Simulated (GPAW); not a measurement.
# TiPd3 (Pm-3m): the Pd L₃ absorption edge

Aim: the near-edge shape at the Pd L₃ edge of TiPd3 (Pm-3m), and what the core hole does to it.

Program: GPAW 26.7.0. Level of theory: X-ray absorption from dipole matrix elements to empty bands, plane-wave PAW LDA. Results are calculated unless marked as measured.

Report form: the programs' logs are mostly left out.

## Step 1: The starting structure

It takes space group Pm-3m (No. 221, cubic). The conventional cell has a = 3.820 Å, b = 3.820 Å, c = 3.820 Å, α = 90.00°, β = 90.00°, γ = 90.00°. Nearest to Pd lie 8 Pd at 2.70 Å and 4 Ti at 2.70 Å. Nearest to Ti lie 12 Pd at 2.70 Å. Farther neighbours are not listed.

Coordinates:

```
Pd Ti
1.0
     3.82000    0.00000    0.00000
     0.00000    3.82000    0.00000
     0.00000    0.00000    3.82000
Pd Ti
3 1
Direct
  0.50000 0.50000 0.00000
  0.50000 0.00000 0.50000
  0.00000 0.50000 0.50000
  0.00000 0.00000 0.00000
```

## Step 2: Ground state of the crystal

A plain self-consistent run shows whether there is a gap, which decides the set-up of the core-hole run.

scf.py

```python
import numpy as np
from ase import Atoms
from ase.parallel import parprint, paropen
from gpaw import GPAW, PW, FermiDirac, Mixer, MixerDif, setup_paths
from gpaw.test import gen
setup_paths.insert(0, '.')
gen('Pd', name='nch2p', xcname='LDA', corehole=(2, 1, 0), write_xml=True)
from gpaw.mpi import world
world.barrier()

atoms = Atoms('Pd3Ti',
    cell=[[3.82, 0, 0],
     [0, 3.82, 0],
     [0, 0, 3.82]],
    scaled_positions=[[0.5, 0.5, 0],
     [0.5, 0, 0.5],
     [0, 0.5, 0.5],
     [0, 0, 0]],
    pbc=True)
atoms.calc = calc = GPAW(legacy_gpaw=True, mode=PW(430), xc='LDA', setups={0: 'nch2p'},
    kpts={'size': (7, 7, 7), 'gamma': True}, occupations=FermiDirac(0.05),
    charge=0, mixer=Mixer(0.1, 5, 50), maxiter=150,
    convergence={'density': 0.0001}, txt='scf.txt')
energy = atoms.get_potential_energy() + calc.get_reference_energy()
ef = calc.get_fermi_level()
out = dict(energy=energy, fermi=ef, forces=atoms.get_forces().tolist())
parprint(f'all-electron energy {energy:.4f} eV, Fermi level {ef:.4f} eV')
ev = np.array([[calc.get_eigenvalues(k, s) for k in range(len(calc.get_ibz_k_points()))] for s in range(calc.get_number_of_spins())])
out['homo'], out['lumo'], out['counts'] = ev[ev < ef].max(), ev[ev > ef].min(), sorted(set((ev < ef).sum((0, 2)).tolist()))
out['filled'] = (ev[:, 0] < ef).sum(1).tolist()
import json
with paropen('out.json', 'w') as f:
    json.dump(out, f)
```

Started as:

```console
> OMP_NUM_THREADS=1 mpirun -n 4 gpaw python scf.py
```

Wall time 14 s (4 MPI ranks of Arm Neoverse V2, shared host); peak memory 0.2 GiB; 55 s of CPU time.

The mesh shows no gap, so the system is treated as a metal and the core electron is put at the Fermi level (neutral cell).

## Step 3: Spectrum without a core hole, Pd atom 1

Without a hole the spectrum is the empty density of states of the right symmetry on the absorber, weighted by matrix elements. It needs only the small cell and serves as the baseline. The data set with a hole of occupation 0 only carries the core orbital.

The absorber has 1 Ti at 2.70 Å, 2 Pd at 2.70 Å, 2 Ti at 2.70 Å, 4 Pd at 2.70 Å, 1 Ti at 2.70 Å and 2 Pd at 2.70 Å (cuboctahedral, site symmetry 4/mmm).

xas.py

```python
import numpy as np
from ase import Atoms
from ase.parallel import parprint, paropen
from gpaw import GPAW, PW, FermiDirac, Mixer, MixerDif, setup_paths
from gpaw.test import gen
setup_paths.insert(0, '.')
gen('Pd', name='nch2p', xcname='LDA', corehole=(2, 1, 0), write_xml=True)
from gpaw.mpi import world
world.barrier()

atoms = Atoms('Pd3Ti',
    cell=[[3.82, 0, 0],
     [0, 3.82, 0],
     [0, 0, 3.82]],
    scaled_positions=[[0.5, 0.5, 0],
     [0.5, 0, 0.5],
     [0, 0.5, 0.5],
     [0, 0, 0]],
    pbc=True)
atoms.calc = calc = GPAW(legacy_gpaw=True, mode=PW(430), xc='LDA', setups={0: 'nch2p'},
    kpts={'size': (9, 9, 9), 'gamma': True}, occupations=FermiDirac(0.1),
    charge=0, mixer=Mixer(0.1, 5, 50), maxiter=150,
    convergence={'density': 0.0001}, txt='scf.txt')
energy = atoms.get_potential_energy() + calc.get_reference_energy()
ef = calc.get_fermi_level()
out = dict(energy=energy, fermi=ef, forces=atoms.get_forces().tolist())
parprint(f'all-electron energy {energy:.4f} eV, Fermi level {ef:.4f} eV')
ev = np.array([[calc.get_eigenvalues(k, s) for k in range(len(calc.get_ibz_k_points()))] for s in range(calc.get_number_of_spins())])
out['homo'], out['lumo'], out['counts'] = ev[ev < ef].max(), ev[ev > ef].min(), sorted(set((ev < ef).sum((0, 2)).tolist()))
out['filled'] = (ev[:, 0] < ef).sum(1).tolist()

from ase.units import Ha
from gpaw.xas import dipole_matrix_elements
nb = int(calc.get_number_of_electrons() / 2) + 56
top = nb
nscf = calc.fixed_density(kpts={'size': (6, 6, 6), 'gamma': True},
    convergence={'eigenstates': 1.0}, txt='nscf.txt')
nscf.diagonalize_full_hamiltonian(nbands=nb)
cell = atoms.cell.array
ops = [cell.T @ U.T @ np.linalg.inv(cell.T) for U in nscf.wfs.kd.symmetry.op_scc]
E = np.arange(-25, 34, 0.1)
fwhm = np.interp(E, [4, 25], [2.25, 3.5])
Y, X, zero, highest = 0, 0, 1e9, 1e9
for spin in range(nscf.get_number_of_spins()):
    wfs = nscf.wfs
    A = dipole_matrix_elements(wfs.setups[0])
    eps = np.zeros((wfs.kd.nibzkpts, nb))
    d = np.zeros((3, A.shape[1], wfs.kd.nibzkpts, nb), complex)
    for kpt in wfs.kpt_u:
        if kpt.s == spin and 0 in kpt.P_ani:
            eps[kpt.k] = kpt.eps_n * Ha
            d[:, :, kpt.k] = (kpt.weight * wfs.nspins / 2) ** 0.5 * np.inner(A, kpt.P_ani[0])
    world.sum(eps)
    world.sum(d)
    T = np.einsum('amkn,bmkn->abkn', d, d.conj()).real
    T = sum(np.einsum('ai,ijkn,bj->abkn', R, T, R) for R in ops) / len(ops)
    empty = eps > ef
    zero, highest = min(zero, eps[empty].min()), min(highest, eps[:, top - 1].min())
    lines = [(eps, T, empty)] if spin == 0 else lines + [(eps, T, empty)]
for eps, T, empty in lines:
    f = np.einsum('aakn->akn', T).reshape(3, -1)
    x = eps.ravel() - zero
    w = np.interp(x, E, fwhm) / 2.35482
    g = np.exp(-0.5 * ((E[:, None] - x) / w) ** 2) / (w * (2 * np.pi) ** 0.5)
    Y = Y + (f * empty.ravel()) @ g.T
    X = X + (f * ~empty.ravel()) @ g.T
out.update(E=E.round(2).tolist(), xas=Y.tolist(), xes=X.tolist(), zero=zero, valid=highest - zero, nk=len(eps), nb=nb)
for i in range(0, len(E), 10):
    parprint(f'{E[i]:7.2f}', *(f'{v:10.3e}' for v in Y[:, i]))
import json
with paropen('out.json', 'w') as f:
    json.dump(out, f)
```

Started as:

```console
> OMP_NUM_THREADS=1 mpirun -n 4 gpaw python xas.py
```

Elapsed: 60 s, on 4 MPI ranks; peak memory 0.39 GiB.

The Pd L₃ spectrum, Pd atom 1, no core hole (energy from the lowest empty level; intensity scaled to a mean of 1 over the first 20 eV):

```
E (eV)  intensity
  -2.0       0.05
  -1.5       0.19
  -1.0       0.50
  -0.5       1.08
   0.0       1.81
   0.5       2.41
   1.0       2.60
   1.5       2.29
   2.0       1.72
   2.5       1.20
   3.0       0.87
   3.5       0.72
   4.0       0.66
   4.5       0.62
   5.0       0.58
   5.5       0.54
   6.0       0.52
   6.5       0.54
   7.0       0.59
   7.5       0.66
   8.0       0.72
   8.5       0.76
   9.0       0.78
   9.5       0.81
  10.0       0.86
  10.5       0.92
  11.0       0.98
  11.5       1.04
  12.0       1.08
  12.5       1.12
  13.0       1.15
  13.5       1.15
  14.0       1.13
  14.5       1.11
  15.0       1.09
  15.5       1.06
  16.0       1.02
  16.5       0.96
  17.0       0.87
  17.5       0.78
  18.0       0.71
  18.5       0.68
  19.0       0.68
  19.5       0.73
  20.0       0.80
  20.5       0.86
  21.0       0.90
  21.5       0.89
  22.0       0.84
  22.5       0.77
  23.0       0.68
  23.5       0.62
  24.0       0.60
  24.5       0.64
  25.0       0.71
  25.5       0.82
  26.0       0.93
  26.5       1.03
  27.0       1.10
  27.5       1.14
  28.0       1.14
  28.5       1.12
  29.0       1.08
  29.5       1.01
  30.0       0.92
  30.5       0.83
  31.0       0.74
  31.5       0.66
  32.0       0.60
```

Main maxima below 30 eV (height): 1.0 eV (2.60), 13.4 eV (1.15), 21.2 eV (0.90) and 27.8 eV (1.15). At an L edge the dipole rule selects empty d (and weakly s) states on the absorber, and the strong line at the onset measures the empty part of its d band.

The same matrix elements for filled bands give the Pd L₃ emission of Pd atom 1 (ground-state approximation; energy from the lowest empty level, largest value 1):

```
E (eV)  emission
-24.00      0.00
-23.25      0.00
-22.50      0.00
-21.75      0.00
-21.00      0.00
-20.25      0.00
-19.50      0.00
-18.75      0.00
-18.00      0.00
-17.25      0.00
-16.50      0.00
-15.75      0.00
-15.00      0.00
-14.25      0.00
-13.50      0.00
-12.75      0.00
-12.00      0.00
-11.25      0.00
-10.50      0.00
 -9.75      0.00
 -9.00      0.00
 -8.25      0.01
 -7.50      0.07
 -6.75      0.23
 -6.00      0.48
 -5.25      0.71
 -4.50      0.86
 -3.75      0.96
 -3.00      0.99
 -2.25      0.87
 -1.50      0.63
 -0.75      0.37
  0.00      0.16
  0.75      0.05
  1.50      0.01
  2.25      0.00
  3.00      0.00
```

Emission maxima: -3.2 eV (1.00).

## Step 4: Supercell without a hole, the energy reference

The photon energy needs a difference of total energies, so the cell and mesh of the coming hole run are first run without a hole.

scf.py: that of step 2 with these lines changed.

```diff
@@ -10,13 +10,25 @@
 
-atoms = Atoms('Pd3Ti',
-    cell=[[3.82, 0, 0],
-     [0, 3.82, 0],
-     [0, 0, 3.82]],
-    scaled_positions=[[0.5, 0.5, 0],
+atoms = Atoms('Pd12Ti4',
+    cell=[[3.82, 3.82, 3.82],
+     [-3.82, 3.82, -3.82],
+     [-3.82, -3.82, 3.82]],
+    scaled_positions=[[0.25, 0, 0.75],
+     [0.25, 0.5, 0.25],
+     [0.75, 0, 0.25],
+     [0.75, 0.5, 0.75],
+     [0.25, 0.75, 0],
+     [0.25, 0.25, 0.5],
+     [0.75, 0.75, 0.5],
+     [0.75, 0.25, 0],
+     [0.5, 0.25, 0.25],
+     [0.5, 0.75, 0.75],
+     [0, 0.25, 0.75],
+     [0, 0.75, 0.25],
+     [0, 0, 0],
+     [0, 0.5, 0.5],
      [0.5, 0, 0.5],
-     [0, 0.5, 0.5],
-     [0, 0, 0]],
+     [0.5, 0.5, 0]],
     pbc=True)
 atoms.calc = calc = GPAW(legacy_gpaw=True, mode=PW(430), xc='LDA', setups={0: 'nch2p'},
-    kpts={'size': (7, 7, 7), 'gamma': True}, occupations=FermiDirac(0.05),
+    kpts={'size': (4, 4, 4), 'gamma': True}, occupations=FermiDirac(0.1),
     charge=0, mixer=Mixer(0.1, 5, 50), maxiter=150,
```

Started as:

```console
> OMP_NUM_THREADS=1 mpirun -n 4 gpaw python scf.py
```

Elapsed: 2.5 min, on 4 MPI ranks; peak memory 0.43 GiB.

Reference energy: -1737976.070 eV with the cores included.

## Step 5: Spectrum with XCH, Pd atom 1

The holes are 6.6 Å apart. In GPAW the data set carries the hole's charge, so charge=0 means a charged cell and charge=-1 a neutral one. The excited electron is kept in the cell, where it fills the lowest empty states and screens the hole. After the field has converged, empty bands are computed with the density fixed and the dipole matrix elements are summed.

xas.py: that of step 3 with these lines changed.

```diff
@@ -6,3 +6,3 @@
 setup_paths.insert(0, '.')
-gen('Pd', name='nch2p', xcname='LDA', corehole=(2, 1, 0), write_xml=True)
+gen('Pd', name='fch2p', xcname='LDA', corehole=(2, 1, 1), write_xml=True)
 from gpaw.mpi import world
@@ -10,14 +10,26 @@
 
-atoms = Atoms('Pd3Ti',
-    cell=[[3.82, 0, 0],
-     [0, 3.82, 0],
-     [0, 0, 3.82]],
-    scaled_positions=[[0.5, 0.5, 0],
+atoms = Atoms('Pd12Ti4',
+    cell=[[3.82, 3.82, 3.82],
+     [-3.82, 3.82, -3.82],
+     [-3.82, -3.82, 3.82]],
+    scaled_positions=[[0.25, 0, 0.75],
+     [0.25, 0.5, 0.25],
+     [0.75, 0, 0.25],
+     [0.75, 0.5, 0.75],
+     [0.25, 0.75, 0],
+     [0.25, 0.25, 0.5],
+     [0.75, 0.75, 0.5],
+     [0.75, 0.25, 0],
+     [0.5, 0.25, 0.25],
+     [0.5, 0.75, 0.75],
+     [0, 0.25, 0.75],
+     [0, 0.75, 0.25],
+     [0, 0, 0],
+     [0, 0.5, 0.5],
      [0.5, 0, 0.5],
-     [0, 0.5, 0.5],
-     [0, 0, 0]],
+     [0.5, 0.5, 0]],
     pbc=True)
-atoms.calc = calc = GPAW(legacy_gpaw=True, mode=PW(430), xc='LDA', setups={0: 'nch2p'},
-    kpts={'size': (9, 9, 9), 'gamma': True}, occupations=FermiDirac(0.1),
-    charge=0, mixer=Mixer(0.1, 5, 50), maxiter=150,
+atoms.calc = calc = GPAW(legacy_gpaw=True, mode=PW(430), xc='LDA', setups={0: 'fch2p'},
+    kpts={'size': (4, 4, 4), 'gamma': True}, occupations=FermiDirac(0.1),
+    charge=-1, mixer=Mixer(0.1, 5, 50), maxiter=150,
     convergence={'density': 0.0001}, txt='scf.txt')
@@ -33,10 +45,9 @@
 from gpaw.xas import dipole_matrix_elements
-nb = int(calc.get_number_of_electrons() / 2) + 56
-top = nb
-nscf = calc.fixed_density(kpts={'size': (6, 6, 6), 'gamma': True},
-    convergence={'eigenstates': 1.0}, txt='nscf.txt')
-nscf.diagonalize_full_hamiltonian(nbands=nb)
+nb = int(calc.get_number_of_electrons() / 2) + 215
+top, nb = nb, nb + 8 + nb // 12
+nscf = calc.fixed_density(kpts={'size': (5, 5, 5), 'gamma': True}, nbands=nb,
+    convergence={'bands': top, 'eigenstates': 1e-5}, maxiter=60, txt='nscf.txt')
 cell = atoms.cell.array
 ops = [cell.T @ U.T @ np.linalg.inv(cell.T) for U in nscf.wfs.kd.symmetry.op_scc]
-E = np.arange(-25, 34, 0.1)
+E = np.arange(-6, 34, 0.1)
 fwhm = np.interp(E, [4, 25], [2.25, 3.5])
```

Started as:

```console
> OMP_NUM_THREADS=1 mpirun -n 4 gpaw python xas.py
```

Wall time 10 min (4 MPI ranks); peak memory 0.76 GiB; 41 min of CPU time.

The Pd L₃ spectrum, Pd atom 1, excited-electron core hole (neutral cell) (energy from the lowest empty level; intensity scaled to a mean of 1 over the first 20 eV):

```
E (eV)  intensity
  -2.0       0.06
  -1.5       0.20
  -1.0       0.49
  -0.5       0.95
   0.0       1.44
   0.5       1.73
   1.0       1.70
   1.5       1.39
   2.0       1.01
   2.5       0.74
   3.0       0.62
   3.5       0.59
   4.0       0.58
   4.5       0.57
   5.0       0.55
   5.5       0.55
   6.0       0.57
   6.5       0.64
   7.0       0.71
   7.5       0.78
   8.0       0.83
   8.5       0.86
   9.0       0.91
   9.5       0.98
  10.0       1.08
  10.5       1.18
  11.0       1.26
  11.5       1.32
  12.0       1.34
  12.5       1.34
  13.0       1.33
  13.5       1.32
  14.0       1.30
  14.5       1.28
  15.0       1.24
  15.5       1.18
  16.0       1.11
  16.5       1.03
  17.0       0.94
  17.5       0.86
  18.0       0.81
  18.5       0.81
  19.0       0.86
  19.5       0.94
  20.0       1.02
  20.5       1.07
  21.0       1.07
  21.5       1.02
  22.0       0.93
  22.5       0.84
  23.0       0.77
  23.5       0.74
  24.0       0.76
  24.5       0.83
  25.0       0.95
  25.5       1.08
  26.0       1.20
  26.5       1.30
  27.0       1.36
  27.5       1.38
  28.0       1.35
  28.5       1.28
  29.0       1.19
  29.5       1.09
  30.0       0.98
  30.5       0.87
  31.0       0.79
  31.5       0.73
  32.0       0.68
```

Main maxima below 30 eV (height): 0.6 eV (1.76), 12.2 eV (1.34), 20.8 eV (1.08) and 27.4 eV (1.38). 

## Step 6: Reference energy of the cell

The cell and mesh change for the next run, so it gets a reference energy of its own.

scf.py: that of step 4 with these lines changed.

```diff
@@ -10,25 +10,13 @@
 
-atoms = Atoms('Pd12Ti4',
-    cell=[[3.82, 3.82, 3.82],
-     [-3.82, 3.82, -3.82],
-     [-3.82, -3.82, 3.82]],
-    scaled_positions=[[0.25, 0, 0.75],
-     [0.25, 0.5, 0.25],
-     [0.75, 0, 0.25],
-     [0.75, 0.5, 0.75],
-     [0.25, 0.75, 0],
-     [0.25, 0.25, 0.5],
-     [0.75, 0.75, 0.5],
-     [0.75, 0.25, 0],
-     [0.5, 0.25, 0.25],
-     [0.5, 0.75, 0.75],
-     [0, 0.25, 0.75],
-     [0, 0.75, 0.25],
-     [0, 0, 0],
+atoms = Atoms('Pd3Ti',
+    cell=[[3.82, 0, 0],
+     [0, 3.82, 0],
+     [0, 0, 3.82]],
+    scaled_positions=[[0.5, 0.5, 0],
+     [0.5, 0, 0.5],
      [0, 0.5, 0.5],
-     [0.5, 0, 0.5],
-     [0.5, 0.5, 0]],
+     [0, 0, 0]],
     pbc=True)
 atoms.calc = calc = GPAW(legacy_gpaw=True, mode=PW(430), xc='LDA', setups={0: 'nch2p'},
-    kpts={'size': (4, 4, 4), 'gamma': True}, occupations=FermiDirac(0.1),
+    kpts={'size': (6, 6, 6), 'gamma': True}, occupations=FermiDirac(0.1),
     charge=0, mixer=Mixer(0.1, 5, 50), maxiter=150,
```

Started as:

```console
> OMP_NUM_THREADS=1 mpirun -n 4 gpaw python scf.py
```

Elapsed: 14 s, on 4 MPI ranks; peak memory 0.2 GiB; 54 s of CPU time.

## Step 7: Spectrum with XCH, Pd atom 1

A smaller cell brings the holes closer; here they are 3.8 Å apart.

Changed against the first core-hole run: supercell atoms from 16 to 4; the field's mesh follows (4×4×4 to 6×6×6).

xas.py: that of step 5 with these lines changed.

```diff
@@ -10,25 +10,13 @@
 
-atoms = Atoms('Pd12Ti4',
-    cell=[[3.82, 3.82, 3.82],
-     [-3.82, 3.82, -3.82],
-     [-3.82, -3.82, 3.82]],
-    scaled_positions=[[0.25, 0, 0.75],
-     [0.25, 0.5, 0.25],
-     [0.75, 0, 0.25],
-     [0.75, 0.5, 0.75],
-     [0.25, 0.75, 0],
-     [0.25, 0.25, 0.5],
-     [0.75, 0.75, 0.5],
-     [0.75, 0.25, 0],
-     [0.5, 0.25, 0.25],
-     [0.5, 0.75, 0.75],
-     [0, 0.25, 0.75],
-     [0, 0.75, 0.25],
-     [0, 0, 0],
+atoms = Atoms('Pd3Ti',
+    cell=[[3.82, 0, 0],
+     [0, 3.82, 0],
+     [0, 0, 3.82]],
+    scaled_positions=[[0.5, 0.5, 0],
+     [0.5, 0, 0.5],
      [0, 0.5, 0.5],
-     [0.5, 0, 0.5],
-     [0.5, 0.5, 0]],
+     [0, 0, 0]],
     pbc=True)
 atoms.calc = calc = GPAW(legacy_gpaw=True, mode=PW(430), xc='LDA', setups={0: 'fch2p'},
-    kpts={'size': (4, 4, 4), 'gamma': True}, occupations=FermiDirac(0.1),
+    kpts={'size': (6, 6, 6), 'gamma': True}, occupations=FermiDirac(0.1),
     charge=-1, mixer=Mixer(0.1, 5, 50), maxiter=150,
@@ -45,6 +33,7 @@
 from gpaw.xas import dipole_matrix_elements
-nb = int(calc.get_number_of_electrons() / 2) + 215
-top, nb = nb, nb + 8 + nb // 12
-nscf = calc.fixed_density(kpts={'size': (5, 5, 5), 'gamma': True}, nbands=nb,
-    convergence={'bands': top, 'eigenstates': 1e-5}, maxiter=60, txt='nscf.txt')
+nb = int(calc.get_number_of_electrons() / 2) + 56
+top = nb
+nscf = calc.fixed_density(kpts={'size': (6, 6, 6), 'gamma': True},
+    convergence={'eigenstates': 1.0}, txt='nscf.txt')
+nscf.diagonalize_full_hamiltonian(nbands=nb)
 cell = atoms.cell.array
```

Started as:

```console
> OMP_NUM_THREADS=1 mpirun -n 4 gpaw python xas.py
```

Run time: 54 s. Hardware: 4 MPI ranks; peak memory 0.38 GiB; 3.6 min of CPU time.

These settings depart from the first run's and aren't meant as converged.

Against the first run the r.m.s. difference is 5 %. The highest intensity below 24 eV stays at 0.6 eV.

```
E (eV)  first run  this run
  -2.0       0.06      0.09
  -0.5       0.95      1.11
   1.0       1.70      1.63
   2.5       0.74      0.72
   4.0       0.58      0.56
   5.5       0.55      0.53
   7.0       0.71      0.73
   8.5       0.86      0.93
  10.0       1.08      1.14
  11.5       1.32      1.31
  13.0       1.33      1.31
  14.5       1.28      1.24
  16.0       1.11      1.11
  17.5       0.86      0.83
  19.0       0.86      0.92
  20.5       1.07      1.11
  22.0       0.93      0.89
  23.5       0.74      0.76
  25.0       0.95      1.06
  26.5       1.30      1.29
  28.0       1.35      1.26
  29.5       1.09      1.05
  31.0       0.79      0.78
```

[end of part 1 of 2]

[Logs are printed without paths, hosts, clocks, repeated set-up lines and the standing remarks that a program may print on its own settings, such as how far it seeks lower states.]

[Hosts, paths, dates, database ids (printed as entryN), source tags and the programs' standing remarks are cut or masked in the printed files.]

[Lists of maxima count a maximum above −3 eV only where it reaches 4 % of the highest in the window and stands out from its surroundings by 2 % of it (1.5 % where it reaches 55 %); shoulders and weaker maxima are passed over, and of the rest the first, up to two pre-edge ones and the few strongest are named.]
